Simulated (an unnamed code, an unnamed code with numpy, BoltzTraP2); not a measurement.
# AlGaN2 (invented, alpha-NaFeO2 type): |S| of electrons against n = N_ionised, fitted and tested on a withheld row

System: AlGaN2 (invented, alpha-NaFeO2 type), 1 Al, 1 Ga and 2 N in the cell, space group R-3m. Cell as run: a = 5.065, b = 5.065, c = 5.065 Å, angles 33.6, 33.6, 33.6°, 4 atoms. From the study “What limits the mobility in AlGaN2 (invented, alpha-NaFeO2 type)”.

Method: DFT PBEsol, scalar-relativistic, plane waves, PAW (unnamed code). Settings shared by all rows: cutoff 420 eV. The relaxation-time mobilities include in-scattering, computed again from the inputs after a first pass without it. The continuum model cannot tell whether a carrier traps itself on a few atoms, as holes do in many halides and oxides. Two models stand side by side: the polaron model dresses the carrier and counts polar modes alone, while the relaxation-time model keeps the bare mass and adds acoustic and impurity scattering, so their mobilities need not agree. Hellwarth's formula also reads low where kT is well under the phonon energy, by about 3kT/2ħω. These are closed-form models on parabolic, isotropic bands, good for trends.

Parabolic valleys; elastic rates added, polar scattering with in-scattering (Rode's ladder).

Results; the value marked ? is withheld:

| n = N_ionised (cm⁻³) | \|S\| of electrons (μV/K) |
| --- | --- |
| 1.000e15 | 1008 |
| 1.000e16 | 810 |
| 1.000e17 | 614 |
| 1.000e18 | 422 |
| 1.000e19 | ? |
| 1.000e20 | 69 |

Choose a law, fit it, and give the withheld |S| of electrons (n = N_ionised = 1.000e19 cm⁻³).

**Law.** For a non-degenerate semiconductor the Seebeck coefficient moves by (k/e) ln 10 = 198 μV/K for each decade of carriers, a straight line in log10 n. Only rows with |S| over 200 μV/K (a picked bound, near the onset of degeneracy) and past any maximum of |S| are used. In symbols, S = c0 + c1 log10 n, with |S| of electrons in μV/K.

**Fit.** Least squares on 4 rows: the means are 16.5 for log10 n and 713.5 for the value; the sums about the means are Sxx = 5 and Sxy = -977. So c1 = Sxy/Sxx = -195.4 and c0 = 713.5 − c1 × 16.5 = 3937.6.

| n = N_ionised (cm⁻³) | log10 n | computed | fit | computed − fit |
| --- | --- | --- | --- | --- |
| 1.000e15 | 15 | 1008 | 1006.6 | 1.4 |
| 1.000e16 | 16 | 810 | 811.2 | -1.2 |
| 1.000e17 | 17 | 614 | 615.8 | -1.8 |
| 1.000e18 | 18 | 422 | 420.4 | 1.6 |

The slope is -195 μV/K a decade, 98 % of the non-degenerate 198.

**Prediction.** At n = N_ionised = 1.000e19 cm⁻³, log10 n = 19, so the law predicts 225.0 μV/K. The computed value is 229 μV/K, 4.0 above the prediction (1.8 % of it). The row lies beyond the fitted rows, so this is an extrapolation. The miss is 2.6 times the rms residual of the fit, 1.5.

Wall times in the study that this comes from, which may hold more runs than are used here (PBEsol, AlGaN2, 4 atoms), all on 2 threads of Arm Neoverse N1, shared host:

| program | run | k-mesh | cutoff | dense mesh | runs | wall time |
| --- | --- | --- | --- | --- | --- | --- |
| unnamed code | SCF | 9×9×9 | 420 eV | – | 4 | 2.6 to 9.5 s each |
| unnamed code | cell relaxation | 9×9×9 | 420 eV | – | 3 | 6.2 to 17 s each |
| unnamed code | SCF, dense-mesh levels and bands, from a saved state | 9×9×9 | 420 eV | 18×18×18 | 1 | 14 s |
| unnamed code | SCF and states at listed k-points, from a saved state | 9×9×9 | 420 eV | – | 3 | 3.9 to 6.1 s each |
| BoltzTraP2 | BoltzTraP2 interpolation and integration | – | – | 18×18×18 | 1 | 8.1 s |
| unnamed code | relaxation of atoms and states at listed k-points | 9×9×9 | 420 eV | – | 6 | 6.9 to 22 s each |
| unnamed code | DFPT phonons | 9×9×9 | 420 eV | – | 1 | 3.6 min |

[Hosts, paths, dates, database ids (printed as entryN), source tags and the programs' standing remarks are cut or masked in the printed files.]
